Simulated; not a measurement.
# Na (Im-3m): ballistic conductance, part 2 of 3

Is Na (Im-3m) a good ballistic conductor?

unnamed code; plane-wave DFT, PBE, PAW files; ballistic transport by layer matching (Landauer), zero bias.

So far, lead conductance per cell (G₀): step 3 (current along the normal of (100)) 1.20.

## 5. Current along the normal of (111)

The cell is set up so that its first two vectors span the (111) plane. A perfect crystal passes every channel, so the count of right-moving states at the Fermi level is the result.

System of this step: Na. Symmetry: Im-3m, No. 229, cubic system. The conventional cell has a = 4.291 Å, b = 4.291 Å, c = 4.291 Å, α = 90.00°, β = 90.00°, γ = 90.00°. Nearest to Na lie 8 Na at 3.72 Å. built on the (1 1 1) plane.

input.yaml reads:

```yaml
crystal:
  lattice:
    - [6.0678247107, 0.0, 0.0]
    - [-3.0339123554, 5.2548903452, 0.0]
    - [0.0, 0.0, 3.7157685975]
  atoms:
    - { symbol: Na, position: [0.0, 0.0, 0.0] }
    - { symbol: Na, position: [0.3333333333, 0.6666666667, 0.3333333333] }
    - { symbol: Na, position: [0.6666666667, 0.3333333333, 0.6666666667] }
hamiltonian:
  xc: pbe
scf:
  occupations: { method: fermi_dirac, width: 0.1 }
kpoints:
  mp_grid: { grid: [8, 8, 11] }
output:
  transmission:
    leads: [[0, 0]]
    kmesh: [14, 14]
    e_range: [-0.27, 0.27]
    de: 0.036
```

Command:

```bash
dft run input.yaml --threads 4 --pin off --max-ram 14336MiB --backend cpu --events-out ev --progress --plain --runs-dir out
```

Numbers of over 12 decimals in the logs are rounded to 6 here.

The program printed:

```text
[...]
Crystal: 3 atoms, lattice volume = 118.480 Å³
Basis set: ecut = 420 eV, 2311 PW (Γ)
Bands: 18, of which v1, the nominal top of the filled ones, is band 14 counted from 1 (13 counted from 0)
Symmetry: 36 space group operations
[...]
k-points: 85 of 704
[...]
SCF iter   1: F=—  HF=-4459.260949 eV  |F-HF|=—  |Δ(HF+E_count)|=         —  Δρ=5.52e-4  dr2=1.63e-4  ethr=1.77e-3  ⟨swp⟩=4.2  Hψ=6422  notcnv=0
[...]
SCF iter   6: F=-4459.259981 eV  HF=-4459.259981 eV  |F-HF|=4.07e-8  |Δ(HF+E_count)|=   1.20e-7  Δρ=7.02e-6  dr2=2.50e-8  ethr=3.70e-10  ⟨swp⟩=2.2  Hψ=3255  notcnv=0
SCF 1 converged in 6 iterations: F = -4459.259981 eV  dr2 = 2.50e-8
[...]
transmission: 15 of 120 steps passed
transmission: 25 of 120 steps passed
[...]
transmission: 120 of 120 steps passed
SCF converged after 6 iterations
Free energy (F): -4459.259981 eV
[...]
Internal energy: -4459.209227 eV  (E = F + TS)
E sigma→0 (E₀):  -4459.234604 eV
Entropy (-TS):   -0.050753 eV (-16.918 meV/atom)
Fermi energy:    1.495585 eV
[...]
--- Band table (eV; the first three rows and the last of 85) ---
  k-point 0: bands = [... 10 lower, -23.4744, -23.4744, -1.6666, 3.4774, 3.4774, 3.4774, 3.4774, 4.3369]
  k-point 1: bands = [... 10 lower, -23.4746, -23.4746, -1.5739, 3.5603, 3.5603, 3.5617, 3.5617, 4.3899]
  k-point 2: bands = [... 10 lower, -23.4752, -23.4752, -1.2965, 3.8105, 3.8105, 3.8133, 3.8133, 4.4721]
  k-point 84: bands = [... 10 lower, -23.4804, -23.4774, 2.1637, 2.1772, 2.7449, 3.2152, 3.2852, 3.8479]
--- Transmission ---
  basis      : 283 plane waves across, 5 finite elements along
  points     : 24, standing for a mesh of 14 x 14
[...]
crystal 0  : Na3, at the sites [0, 0], period 3.7158 Å: whole cells are its period
[...]
filled         : 14.8 meV over the level at which it is neutral
    channels       : 2.147959e0 a spin
[...]
```

Wall time 92 s (4 threads of Arm Neoverse V2, shared host); peak memory 0.83 GiB; 5.8 min of CPU time.

This step gave:

```
free energy                                : -4459.2600 eV
energy at zero smearing                    : -4459.2346 eV
Fermi energy                               : 1.496 eV
cell area                                  : 31.89 Å²
ballistic conductance of the lead          : 5.19e14 S/m²
estimated errors of the lead's conductance : 0, 4.1, 0.4 % (band edges, k-mesh, distance from neutral)
lead conductance per cell                  : 2.136 G₀
```

Per spin. Table of open channels, zone mean, lead by energy, zero at the Fermi level:

```
energy (eV)  open channels, zone mean, lead
     -0.270                            1.93
     -0.234                            1.93
     -0.198                            1.93
     -0.162                            1.93
     -0.126                            1.96
     -0.090                            2.03
     -0.054                            2.09
     -0.018                            2.15
      0.018                            2.15
      0.054                            2.15
      0.090                            2.15
      0.126                            2.21
      0.162                            2.21
      0.198                            2.21
      0.234                            2.24
      0.270                            2.24
```

Open channels over k1 and k2. At -0.0180 eV from the Fermi level (the log's summary may quote the solved energy on the other side of it).

Ten even steps from '0' (1.00) to '9' (3.00):
```
55599955599999
95555555599999
99555055599999
99550000559999
99500000005999
55550000005555
55550000000555
55555000000555
99995000000059
99999550000559
99999955505559
99999955555555
59999955599955
55999955599995
```
Columns: k1 (b1) from -0.5 to 0.429; rows upwards: k2 (b2) from -0.5 to 0.429.

K parallel (0, 0); listed up to 1.5 Å⁻¹. Table of Im kz of the slowest decaying states by energy, zero at the Fermi level:

```
energy (eV)  decay 1 (Å⁻¹)  decay 2 (Å⁻¹)
     -0.270          0.800          0.864
     -0.234          0.794          0.860
     -0.198          0.787          0.855
     -0.162          0.781          0.851
     -0.126          0.774          0.846
     -0.090          0.767          0.841
     -0.054          0.761          0.836
     -0.018          0.754          0.832
      0.018          0.747          0.827
      0.054          0.740          0.822
      0.090          0.733          0.817
      0.126          0.726          0.812
      0.162          0.719          0.807
      0.198          0.712          0.802
      0.234          0.705          0.797
      0.270          0.697          0.792
```

The ballistic conductance of the lead is 5.2e14 S/m², 1.8 % over the 5.1e14 S/m² of the last finished run, within the error estimates, leads' steps apart, of 6.2 and 4.1 %.

## 6. Figures of merit

This step: plane-wave DFT, PBE, PAW files; ballistic transport by layer matching (Landauer), zero bias; Drude sums at 300 K from the states by energy.

Numbers from this step:

```
neutral level                                   : -0.01055 eV from the run's Fermi level
DOS at the Fermi level                          : 0.4922 states/eV a cell
DOS at the Fermi level per atom                 : 0.4922 states/eV an atom
plasma energies                                 : 5.817, 5.817, 5.817 eV
r.m.s. Fermi speed                              : 1019419 m/s
resistivity × relaxation time, principal values : 1.45e-21, 1.45e-21, 1.45e-21 Ω m s
resistivity × relaxation time                   : 1.45e-21 Ω m s
```

Conductivity over relaxation time, 300 K, Cartesian axes of the cell (S/(m s)):

```
691636000000000000000                     0                     0
                    0 691636000000000000000                     0
                    0                     0 691636000000000000000
```

Density of states, thermal kernel of 300 K against energy, zero at the neutral level; read off at these points:

energy (eV), density of states, thermal kernel of 300 K (states/eV a cell) and a bar from the least value:
```
    -1.50      0.342 
    -1.35      0.359 ##
    -1.20      0.375 ####
    -1.05      0.390 #####
    -0.95      0.400 ######
    -0.80      0.415 ########
    -0.65      0.430 ##########
    -0.50      0.444 ###########
    -0.35      0.459 #############
    -0.20      0.473 ##############
    -0.05      0.487 ################
     0.00      0.492 #################
     0.05      0.497 #################
     0.20      0.512 ###################
     0.35      0.528 #####################
     0.50      0.548 #######################
     0.65      0.578 ##########################
     0.75      0.614 ##############################
     0.80      0.610 ##############################
     0.95      0.560 ########################
     1.05      0.525 ####################
     1.20      0.532 #####################
     1.35      0.562 ########################
     1.50      0.578 ##########################
```

Squared plasma energy, xx = yy = zz against chemical potential, zero at the neutral level:

```
chemical potential (eV)  squared plasma energy, xx = yy = zz (eV²)
                  -1.50                                       13.0
                  -1.40                                       14.2
                  -1.35                                       14.8
                  -1.25                                       16.0
                  -1.20                                       16.7
                  -1.10                                       17.9
                  -1.00                                       19.3
                  -0.95                                       19.9
                  -0.85                                       21.3
                  -0.75                                       22.7
                  -0.70                                       23.4
                  -0.60                                       24.8
                  -0.55                                       25.5
                  -0.45                                       27.0
                  -0.35                                       28.5
                  -0.30                                       29.2
                  -0.20                                       30.8
                  -0.10                                       32.3
                  -0.05                                       33.1
                   0.00                                       33.8
                   0.05                                       34.6
                   0.10                                       35.4
                   0.20                                       36.9
                   0.30                                       38.5
                   0.35                                       39.2
                   0.45                                       40.7
                   0.55                                       42.0
                   0.60                                       42.5
                   0.70                                       43.0
                   0.75                                       42.6
                   0.85                                       40.7
                   0.95                                       38.6
                   1.00                                       37.5
                   1.10                                       35.3
                   1.20                                       34.0
                   1.25                                       34.1
                   1.35                                       35.0
                   1.40                                       35.6
                   1.50                                       37.0
```

The last column is rho x lambda for a spherical Fermi surface alone. Sharvin, by row:

```
   run  G per area (S/m²)  0.75 / (G per area) (Ω m²)
hkl100            5.04e14                    1.49e-15
hkl110            5.10e14                    1.47e-15
hkl111            5.19e14                    1.45e-15
```

## 7. Transmission mesh of span 20 Å

This rung of the mesh ladder takes 6×6 points.

This step: plane-wave DFT, PBE, PAW files; ballistic transport by layer matching (Landauer), zero bias.

System of this step: Na. It takes space group Im-3m (No. 229, cubic). Conventional cell: a = 4.291 Å, b = 4.291 Å, c = 4.291 Å, α = 90.00°, β = 90.00°, γ = 90.00°. Nearest to Na lie 8 Na at 3.72 Å. built on the (1 1 0) plane.

input.yaml reads:

```yaml
crystal:
  lattice:
    - [3.7157685975, 0.0, 0.0]
    - [-1.2385895325, 3.5032602301, 0.0]
    - [0.0, 0.0, 6.0678247107]
  atoms:
    - { symbol: Na, position: [0.0, 0.0, 0.0] }
    - { symbol: Na, position: [0.5, 0.5, 0.5] }
hamiltonian:
  xc: pbe
scf:
  occupations: { method: fermi_dirac, width: 0.1 }
kpoints:
  mp_grid: { grid: [11, 11, 7] }
output:
  transmission: { leads: [[0, 0]], kmesh: [6, 6], e_range: [-0.27, 0.27], de: 0.036 }
```

The program printed:

```text
[...]
Crystal: 2 atoms, lattice volume = 78.987 Å³
Basis set: ecut = 420 eV, 1525 PW (Γ)
Bands: 13, of which v1, the nominal top of the filled ones, is band 9 counted from 1 (8 counted from 0)
Symmetry: 16 space group operations
[...]
k-points: 144 of 847
[...]
SCF iter   1: F=—  HF=-2972.841772 eV  |F-HF|=—  |Δ(HF+E_count)|=         —  Δρ=5.40e-4  dr2=1.03e-4  ethr=1.77e-3  ⟨swp⟩=4.2  Hψ=9394  notcnv=0
[...]
SCF iter   6: F=-2972.841217 eV  HF=-2972.841217 eV  |F-HF|=1.39e-8  |Δ(HF+E_count)|=   4.83e-8  Δρ=5.06e-6  dr2=9.07e-9  ethr=3.70e-10  ⟨swp⟩=1.0  Hψ=5189  notcnv=0
SCF 1 converged in 6 iterations: F = -2972.841217 eV  dr2 = 9.07e-9
[...]
transmission: 16 of 104 steps passed
transmission: 24 of 104 steps passed
[...]
transmission: 104 of 104 steps passed
SCF converged after 6 iterations
Free energy (F): -2972.841217 eV
[...]
Internal energy: -2972.809638 eV  (E = F + TS)
E sigma→0 (E₀):  -2972.825427 eV
Entropy (-TS):   -0.031579 eV (-15.789 meV/atom)
Fermi energy:    1.487714 eV
[...]
--- Band table (eV; the first three rows and the last of 144) ---
  k-point 0: bands = [... 5 lower, -23.4746, -23.4745, -23.4744, -1.6666, 2.2183, 2.6278, 9.4270, 10.2079]
  k-point 1: bands = [... 5 lower, -23.4750, -23.4746, -23.4745, -1.5807, 1.3432, 3.6497, 9.5087, 10.2728]
  k-point 2: bands = [... 5 lower, -23.4764, -23.4745, -23.4745, -1.3238, 0.4425, 4.9912, 9.7536, 9.8328]
  k-point 143: bands = [... 5 lower, -23.4883, -23.4871, -23.4825, 2.4222, 2.9766, 3.9196, 4.4587, 6.8480]
--- Transmission ---
  basis      : 117 plane waves across, 8 finite elements along
  points     : 13, standing for a mesh of 6 x 6
[...]
crystal 0  : Na2, at the sites [0, 0], period 6.0678 Å: whole cells are its period
[...]
filled         : 12.3 meV over the level at which it is neutral
    channels       : 9.722222e-1 a spin
[...]
slowest decay  : 0.3512 /Å at (0.3333, 0.3333)
```

It took 6.6 s on 4 threads; peak memory 0.4 GiB.

The run finished with changed settings (output.transmission.kmesh = [6, 6]); it serves as a test.

## 8. Transmission mesh of span 40 Å

This rung of the mesh ladder takes 12×12 points.

Edit input.yaml of step 7 so:

```diff
@@ -15,2 +15,6 @@
 output:
-  transmission: { leads: [[0, 0]], kmesh: [6, 6], e_range: [-0.27, 0.27], de: 0.036 }
+  transmission:
+    leads: [[0, 0]]
+    kmesh: [12, 12]
+    e_range: [-0.27, 0.27]
+    de: 0.036
```

The program printed:

```text
[...]
Crystal: 2 atoms, lattice volume = 78.987 Å³
Basis set: ecut = 420 eV, 1525 PW (Γ)
Bands: 13, of which v1, the nominal top of the filled ones, is band 9 counted from 1 (8 counted from 0)
Symmetry: 16 space group operations
[...]
k-points: 144 of 847
[...]
SCF iter   1: F=—  HF=-2972.841772 eV  |F-HF|=—  |Δ(HF+E_count)|=         —  Δρ=5.40e-4  dr2=1.03e-4  ethr=1.77e-3  ⟨swp⟩=4.2  Hψ=9394  notcnv=0
[...]
SCF iter   6: F=-2972.841217 eV  HF=-2972.841217 eV  |F-HF|=1.39e-8  |Δ(HF+E_count)|=   4.83e-8  Δρ=5.06e-6  dr2=9.07e-9  ethr=3.70e-10  ⟨swp⟩=1.0  Hψ=5189  notcnv=0
SCF 1 converged in 6 iterations: F = -2972.841217 eV  dr2 = 9.07e-9
[...]
transmission: 40 of 344 steps passed
transmission: 72 of 344 steps passed
[...]
transmission: 344 of 344 steps passed
SCF converged after 6 iterations
Free energy (F): -2972.841217 eV
[...]
Internal energy: -2972.809638 eV  (E = F + TS)
E sigma→0 (E₀):  -2972.825427 eV
Entropy (-TS):   -0.031579 eV (-15.789 meV/atom)
Fermi energy:    1.487714 eV
[...]
--- Band table (eV; the first three rows and the last of 144) ---
  k-point 0: bands = [... 5 lower, -23.4746, -23.4745, -23.4744, -1.6666, 2.2183, 2.6278, 9.4270, 10.2079]
  k-point 1: bands = [... 5 lower, -23.4750, -23.4746, -23.4745, -1.5807, 1.3432, 3.6497, 9.5087, 10.2728]
  k-point 2: bands = [... 5 lower, -23.4764, -23.4745, -23.4745, -1.3238, 0.4425, 4.9912, 9.7536, 9.8328]
  k-point 143: bands = [... 5 lower, -23.4883, -23.4871, -23.4825, 2.4222, 2.9766, 3.9196, 4.4587, 6.8480]
--- Transmission ---
  basis      : 117 plane waves across, 8 finite elements along
  points     : 43, standing for a mesh of 12 x 12
[...]
crystal 0  : Na2, at the sites [0, 0], period 6.0678 Å: whole cells are its period
[...]
filled         : 24.2 meV over the level at which it is neutral
    channels       : 8.958333e-1 a spin
[...]
slowest decay  : 0.2873 /Å at (0.5000, 0.4167)
```

It took 18 s on 4 threads; peak memory 0.4 GiB; 69 s of CPU time.

The run finished with changed settings (output.transmission.kmesh = [12, 12]); it serves as a test.

(Part 2 of 3 ends here.)

[Logs are printed without paths, hosts, clocks, repeated set-up lines and the standing remarks that a program may print on its own settings, such as how far it seeks lower states.]

[Hosts, paths, dates, database ids (printed as entryN), source tags and the programs' standing remarks are cut or masked in the printed files.]
